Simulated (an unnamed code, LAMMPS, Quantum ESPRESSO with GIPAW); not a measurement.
# 11B and 17O NMR of a model of borate glass, part 2 of 3

LAMMPS, the unnamed code and Quantum ESPRESSO with GIPAW; PBEsol.

So far: Making the glass; Relaxing the model.

## 3. Field gradients

Quadrupolar couplings follow from the ground-state density, with its shape near the nuclei restored by PAW, so they come from a single point.

This step: DFT, PBEsol, plane waves, PAW, scalar-relativistic, field gradients; PAW set soft_1, on the relaxed atoms.

input.yaml

```yaml
crystal:
  lattice:
    - [8.38978429, 0.46574992, 0.13323425]
    - [0.46574992, 8.00932743, 0.21932688]
    - [0.13323425, 0.21932688, 7.78927107]
  atoms:
    - { symbol: B, position: [0.49992812, 0.42929405, 0.0210882] }
    - { symbol: B, position: [0.22595791, 0.48302593, 0.5721216] }
[... 37 atom lines left out ...]
    - { symbol: O, position: [0.47308923, 0.89339439, 0.51583969] }
    - { symbol: O, position: [0.4838004, 0.33366152, 0.88499468] }
    - { symbol: O, position: [0.56835776, 0.61751282, 0.62105335] }
    - { symbol: O, position: [0.83889511, 0.50200082, 0.12130309] }
    - { symbol: O, position: [1.02071368, 0.38193655, 0.91225538] }
    - { symbol: O, position: [0.01366449, 0.26308518, 0.20234508] }
  symmetry: { detect: false }
kpoints:
  mp_grid: { grid: [2, 2, 2] }
scf:
  occupations: { method: fixed }
hamiltonian:
  xc: pbesol
  pseudopotentials:
    kind: paw
    frozen_core: stored
    paw: { folder: soft_1 }
    xc_functional: pbe
output:
  forces: true
  stress: true
  efg: { quadrupole_moments_barn: { B: 0.04059, O: -0.02558 } }
  write_density: true
  write_potential: true
  elf: true
  volumetric_format: npy
```

Launch:

```console
$ dft run input.yaml --threads 4 --pin off --max-ram 14336MiB --backend cpu --events-out ev --progress --plain --runs-dir out
```

Log:

```text
[... set-up, SCF cycles and energies left out ...]
--- PAW observables at the nuclei: V_zz in 10²¹ V/m², potentials from the cell's mean, atoms counted from 1 ---
  atom   1  B  V_zz =    +2.258100   η = 0.1395   by run symmetry: not_imposed   C_q = +2.2162 MHz
            electrostatic potential = -317.562872 V   contact ρ = none
  atom   2  B  V_zz =    +2.376389   η = 0.0227   by run symmetry: not_imposed   C_q = +2.3323 MHz
            electrostatic potential = -317.269907 V   contact ρ = none
  atom   3  B  V_zz =    +2.326000   η = 0.1415   by run symmetry: not_imposed   C_q = +2.2829 MHz
            electrostatic potential = -317.340035 V   contact ρ = none
  atom   4  B  V_zz =    +2.355975   η = 0.1171   by run symmetry: not_imposed   C_q = +2.3123 MHz
            electrostatic potential = -317.462867 V   contact ρ = none
  atom   5  B  V_zz =    +2.529087   η = 0.0395   by run symmetry: not_imposed   C_q = +2.4822 MHz
            electrostatic potential = -317.232730 V   contact ρ = none
  atom   6  B  V_zz =    +2.284851   η = 0.1975   by run symmetry: not_imposed   C_q = +2.2425 MHz
            electrostatic potential = -317.505743 V   contact ρ = none
  atom   7  B  V_zz =    +2.486765   η = 0.1393   by run symmetry: not_imposed   C_q = +2.4407 MHz
            electrostatic potential = -317.317995 V   contact ρ = none
  atom   8  B  V_zz =    +2.524595   η = 0.0911   by run symmetry: not_imposed   C_q = +2.4778 MHz
            electrostatic potential = -317.474629 V   contact ρ = none
  atom   9  B  V_zz =    +2.639688   η = 0.1801   by run symmetry: not_imposed   C_q = +2.5908 MHz
            electrostatic potential = -317.519790 V   contact ρ = none
  atom  10  B  V_zz =    +2.503553   η = 0.0700   by run symmetry: not_imposed   C_q = +2.4571 MHz
            electrostatic potential = -317.429169 V   contact ρ = none
  atom  11  B  V_zz =    +2.517264   η = 0.0649   by run symmetry: not_imposed   C_q = +2.4706 MHz
            electrostatic potential = -317.480637 V   contact ρ = none
  atom  12  B  V_zz =    +2.535474   η = 0.1452   by run symmetry: not_imposed   C_q = +2.4885 MHz
            electrostatic potential = -317.112297 V   contact ρ = none
  atom  13  B  V_zz =    +2.756545   η = 0.0313   by run symmetry: not_imposed   C_q = +2.7054 MHz
            electrostatic potential = -317.382246 V   contact ρ = none
  atom  14  B  V_zz =    +2.492828   η = 0.0459   by run symmetry: not_imposed   C_q = +2.4466 MHz
            electrostatic potential = -317.430580 V   contact ρ = none
  atom  15  B  V_zz =    +2.384703   η = 0.0599   by run symmetry: not_imposed   C_q = +2.3405 MHz
            electrostatic potential = -317.441662 V   contact ρ = none
  atom  16  B  V_zz =    +2.473916   η = 0.1507   by run symmetry: not_imposed   C_q = +2.4281 MHz
            electrostatic potential = -317.209393 V   contact ρ = none
  atom  17  B  V_zz =    +2.416987   η = 0.0147   by run symmetry: not_imposed   C_q = +2.3722 MHz
            electrostatic potential = -317.489891 V   contact ρ = none
  atom  18  B  V_zz =    +2.698476   η = 0.0681   by run symmetry: not_imposed   C_q = +2.6485 MHz
            electrostatic potential = -317.559299 V   contact ρ = none
  atom  19  O  V_zz =    +9.187256   η = 0.2175   by run symmetry: not_imposed   C_q = -5.6825 MHz
            electrostatic potential = -616.242533 V   contact ρ = none
  atom  20  O  V_zz =    +9.053694   η = 0.3086   by run symmetry: not_imposed   C_q = -5.5999 MHz
            electrostatic potential = -616.315399 V   contact ρ = none
  atom  21  O  V_zz =    +9.469579   η = 0.7345   by run symmetry: not_imposed   C_q = -5.8571 MHz
            electrostatic potential = -616.117467 V   contact ρ = none
  atom  22  O  V_zz =   +10.524658   η = 0.7603   by run symmetry: not_imposed   C_q = -6.5097 MHz
            electrostatic potential = -616.092586 V   contact ρ = none
  atom  23  O  V_zz =    +9.643337   η = 0.6624   by run symmetry: not_imposed   C_q = -5.9646 MHz
            electrostatic potential = -616.167975 V   contact ρ = none
  atom  24  O  V_zz =   +10.473254   η = 0.1873   by run symmetry: not_imposed   C_q = -6.4779 MHz
            electrostatic potential = -616.070958 V   contact ρ = none
  atom  25  O  V_zz =   +10.396381   η = 0.8203   by run symmetry: not_imposed   C_q = -6.4304 MHz
[...]
atom  26  O  V_zz =    +9.925098   η = 0.7506   by run symmetry: not_imposed   C_q = -6.1389 MHz
[...]
atom  27  O  V_zz =   +11.881403   η = 0.9416   by run symmetry: not_imposed   C_q = -7.3489 MHz
[...]
atom  28  O  V_zz =    +8.903856   η = 0.4975   by run symmetry: not_imposed   C_q = -5.5072 MHz
[...]
atom  29  O  V_zz =   +10.862705   η = 0.4339   by run symmetry: not_imposed   C_q = -6.7188 MHz
[...]
atom  30  O  V_zz =    +9.837423   η = 0.4372   by run symmetry: not_imposed   C_q = -6.0847 MHz
[...]
atom  31  O  V_zz =   +11.380517   η = 0.8698   by run symmetry: not_imposed   C_q = -7.0391 MHz
[...]
atom  32  O  V_zz =   +10.575113   η = 0.6643   by run symmetry: not_imposed   C_q = -6.5409 MHz
[...]
atom  33  O  V_zz =   +10.010881   η = 0.4502   by run symmetry: not_imposed   C_q = -6.1919 MHz
[...]
atom  34  O  V_zz =   +11.142329   η = 0.7721   by run symmetry: not_imposed   C_q = -6.8918 MHz
[...]
atom  35  O  V_zz =   -11.131988   η = 0.7950   by run symmetry: not_imposed   C_q = +6.8854 MHz
[...]
atom  36  O  V_zz =    +9.764889   η = 0.7003   by run symmetry: not_imposed   C_q = -6.0398 MHz
[...]
atom  37  O  V_zz =   +10.640959   η = 0.7968   by run symmetry: not_imposed   C_q = -6.5817 MHz
[...]
atom  38  O  V_zz =    +9.829990   η = 0.9702   by run symmetry: not_imposed   C_q = -6.0801 MHz
            electrostatic potential = -616.270236 V   contact ρ = none
  atom  39  O  V_zz =   +10.112610   η = 0.2262   by run symmetry: not_imposed   C_q = -6.2549 MHz
            electrostatic potential = -616.097152 V   contact ρ = none
  atom  40  O  V_zz =    +9.258916   η = 0.3563   by run symmetry: not_imposed   C_q = -5.7268 MHz
            electrostatic potential = -616.166352 V   contact ρ = none
  atom  41  O  V_zz =   +10.986818   η = 0.2581   by run symmetry: not_imposed   C_q = -6.7956 MHz
            electrostatic potential = -616.071185 V   contact ρ = none
  atom  42  O  V_zz =   +11.280130   η = 0.6625   by run symmetry: not_imposed   C_q = -6.9770 MHz
            electrostatic potential = -615.991445 V   contact ρ = none
  atom  43  O  V_zz =   +10.524092   η = 0.7182   by run symmetry: not_imposed   C_q = -6.5094 MHz
            electrostatic potential = -616.194844 V   contact ρ = none
  atom  44  O  V_zz =   +10.271088   η = 0.4283   by run symmetry: not_imposed   C_q = -6.3529 MHz
            electrostatic potential = -616.099566 V   contact ρ = none
  atom  45  O  V_zz =   +10.375582   η = 0.7212   by run symmetry: not_imposed   C_q = -6.4175 MHz
            electrostatic potential = -616.169555 V   contact ρ = none
--- Band table (eV; the first three rows and the last of 8) ---
[...]
```

Elapsed: 20 s, on 4 threads of Arm Neoverse V1, shared host; peak memory 1.9 GiB.

The largest coupling is 7.3 MHz, on O27 (bridging B-O-B).

## 4. Ground state in pw.x

gipaw.x reads the ground state of pw.x, so the SCF is repeated there with files that carry the core reconstruction and a tight threshold. One k-point at (¼, ¼, ¼) stands for the zone, which converges faster than Γ at the same cost.

A patched development version of Quantum ESPRESSO. The PAW files were made with ld1.x from the pslibrary 1.0.0 recipes, with GIPAW reconstruction switched on.

scf.in

```
&control
  calculation = 'scf'
  prefix = 'x'
  outdir = './tmp/'
  pseudo_dir = './'
/
&system
  ibrav = 0
  nat = 45
  ntyp = 2
  ecutwfc = 50
  ecutrho = 330
  nbnd = 108
  nosym = .true.
/
&electrons
  conv_thr = 1.0d-09
  mixing_beta = 0.7
  electron_maxstep = 100
/
ATOMIC_SPECIES
  B 10.810 B.pbesol-n-kjpaw_psl.1.0.0-gipaw.UPF
  O 15.999 O.pbesol-n-kjpaw_psl.1.0.0-gipaw.UPF
CELL_PARAMETERS angstrom
  8.38978429 0.46574992 0.13323425
  0.46574992 8.00932743 0.21932688
  0.13323425 0.21932688 7.78927107
ATOMIC_POSITIONS crystal
  B 0.49992812 0.42929405 0.02108820
  B 0.22595791 0.48302593 0.57212160
  B 1.00688297 1.03173837 0.54452323
  B 0.23441818 0.70400548 0.31452283
  B 0.45242356 0.75041437 0.61591494
  B 0.73424082 0.13455163 0.67116531
  B 0.47144707 0.31510649 0.71312097
  B 0.57282149 0.72266502 0.06457537
  B 0.53549154 0.17519613 0.19379994
  B 0.96931134 0.46459288 0.76135049
  B 0.04604643 0.09444522 0.22640984
  B 0.17113932 0.82173436 0.76861535
  B 0.65997366 0.00323018 0.96717325
  B 0.95726382 0.37941095 0.07733279
  B 0.41532884 0.93117825 0.35617867
  B 0.72366787 0.55189253 0.58800203
  B 0.76027399 0.57234133 0.26183437
  B 0.08717670 0.82354601 0.08049545
  O 0.64881640 0.70557164 0.22028910
  O 0.50853979 0.34845557 0.18110189
  O 0.04669823 0.99301968 0.09041092
  O 0.07209393 0.51648144 0.63386336
  O 0.80812609 0.49900499 0.73392263
  O 0.74519953 0.04073509 0.82090175
  O 0.33528932 0.82522705 0.26633206
  O 0.85970458 0.12451513 0.55313140
  O 0.07523311 0.94467641 0.68358103
  O 0.09862948 0.70952683 0.22243522
  O 0.27856681 0.58173307 0.43648933
  O 0.59974027 0.23808381 0.62209966
  O 0.32814143 0.35315427 0.63606383
  O 0.79327213 0.52509555 0.42905492
  O 0.08413266 0.02508032 0.38801301
  O 0.31723266 0.74430340 0.71783047
  O 0.66734929 0.09896339 0.10598295
  O 0.57296903 0.86867913 0.96445602
  O 0.50060070 0.59856456 -0.00239356
  O 0.11799616 0.75732981 0.92537886
  O 0.43028813 0.08811440 0.28405526
  O 0.47308923 0.89339439 0.51583969
  O 0.48380040 0.33366152 0.88499468
  O 0.56835776 0.61751282 0.62105335
  O 0.83889511 0.50200082 0.12130309
  O 1.02071368 0.38193655 0.91225538
  O 0.01366449 0.26308518 0.20234508
K_POINTS crystal
  1
  0.25 0.25 0.25 1
```

Launch:

```console
$ mpirun -np 4 pw.x -in scf.in > scf.out
```

Log:

```text
bravais-lattice index     =            0
     lattice parameter (alat)  =      15.8808  a.u.
     unit-cell volume          =    3517.2574 (a.u.)^3
     number of atoms/cell      =           45
     number of atomic types    =            2
     number of electrons       =       216.00
     number of Kohn-Sham states=          108
     kinetic-energy cutoff     =      50.0000  Ry
     charge density cutoff     =     330.0000  Ry
     scf convergence threshold =      1.0E-09
     mixing beta               =       0.7000
     number of iterations used =            8  plain     mixing
     Exchange-correlation= SLA-PW-PSX-PSC
                           (   1   4  10   8   0   0   0)
[...]
B                 3.00    10.81000     B ( 1.00)
     O                 6.00    15.99900     O ( 1.00)

     No symmetry found
[...]
number of k points=     1
[...]
Dense  grid:   356089 G-vectors     FFT dimensions: (  96,  90,  90)

     Smooth grid:   168027 G-vectors     FFT dimensions: (  72,  72,  72)

     Check: negative core charge=   -0.000004

     Initial potential from superposition of free atoms

     starting charge     215.9949, renormalised to     216.0000
     Starting wfcs are  180 randomized atomic wfcs

     Self-consistent Calculation

     iteration #  1     ecut=    50.00 Ry     beta= 0.70
     Davidson diagonalization with overlap
     ethr =  1.00E-02,  avg # of iterations =  2.0

     negative rho (up, down):  1.186E-04 0.000E+00

     total energy              =   -1311.84050831 Ry
     estimated scf accuracy    <       8.43242294 Ry

     iteration #  2     ecut=    50.00 Ry     beta= 0.70
     Davidson diagonalization with overlap
     ethr =  3.90E-03,  avg # of iterations =  7.0

     negative rho (up, down):  3.434E-04 0.000E+00

     total energy              =   -1316.04854880 Ry
     estimated scf accuracy    <       1.83477640 Ry

     iteration #  3     ecut=    50.00 Ry     beta= 0.70
     Davidson diagonalization with overlap
     ethr =  8.49E-04,  avg # of iterations =  5.0

     negative rho (up, down):  2.255E-05 0.000E+00

     total energy              =   -1316.48317822 Ry
     estimated scf accuracy    <       0.82310606 Ry

     iteration #  4     ecut=    50.00 Ry     beta= 0.70
     Davidson diagonalization with overlap
     ethr =  3.81E-04,  avg # of iterations =  5.0

     negative rho (up, down):  2.765E-04 0.000E+00

     total energy              =   -1316.78797990 Ry
     estimated scf accuracy    <       0.02646789 Ry

     iteration #  5     ecut=    50.00 Ry     beta= 0.70
     Davidson diagonalization with overlap
     ethr =  1.23E-05,  avg # of iterations = 10.0

     negative rho (up, down):  5.033E-04 0.000E+00

     total energy              =   -1316.86310048 Ry
     estimated scf accuracy    <       0.10787473 Ry

     iteration #  6     ecut=    50.00 Ry     beta= 0.70
     Davidson diagonalization with overlap
     ethr =  1.23E-05,  avg # of iterations =  5.0

     negative rho (up, down):  1.022E-03 0.000E+00

     total energy              =   -1316.85585212 Ry
     estimated scf accuracy    <       0.02256032 Ry

[...]
total energy              =   -1316.87654224 Ry
[...]
iteration # 27     ecut=    50.00 Ry     beta= 0.70
     Davidson diagonalization with overlap
     ethr =  1.07E-12,  avg # of iterations =  2.0

     negative rho (up, down):  6.863E-04 0.000E+00

     total energy              =   -1316.87654224 Ry
     estimated scf accuracy    <          4.7E-09 Ry

     iteration # 28     ecut=    50.00 Ry     beta= 0.70
     Davidson diagonalization with overlap
     ethr =  1.07E-12,  avg # of iterations =  4.0

     negative rho (up, down):  6.862E-04 0.000E+00

     total energy              =   -1316.87654224 Ry
     estimated scf accuracy    <          1.5E-09 Ry

     iteration # 29     ecut=    50.00 Ry     beta= 0.70
     Davidson diagonalization with overlap
     ethr =  6.99E-13,  avg # of iterations =  4.0

     negative rho (up, down):  6.862E-04 0.000E+00

     End of self-consistent calculation
     [one-electron energies left out]

!    total energy              =   -1316.87654224 Ry
     total all-electron energy =     -4944.721965 Ry
     estimated scf accuracy    <          1.4E-10 Ry

     The total energy is the sum of the following terms:
     one-electron contribution =    -657.73071212 Ry
     hartree contribution      =     433.09895952 Ry
     xc contribution           =    -253.30742499 Ry
     ewald contribution        =    -501.56802342 Ry
     one-center paw contrib.   =    -337.36934123 Ry

     convergence has been achieved in  29 iterations
[...]
JOB DONE.
```

[end of part 2 of 3]

[Banner, clock, file and message-heading lines were taken out of the pw.x and gipaw.x logs.]

[Logs are printed without paths, hosts, clocks, repeated set-up lines and the standing remarks that a program may print on its own settings, such as how far it seeks lower states.]

[Hosts, paths, dates, database ids (printed as entryN), source tags and the programs' standing remarks are cut or masked in the printed files.]

[Where a shifted k mesh is named, it is that of the shielding runs; field gradients and relaxations by the unnamed code can have run on the unshifted mesh.]

[This study's Quantum ESPRESSO runs used a patched development version (8.0dev).]
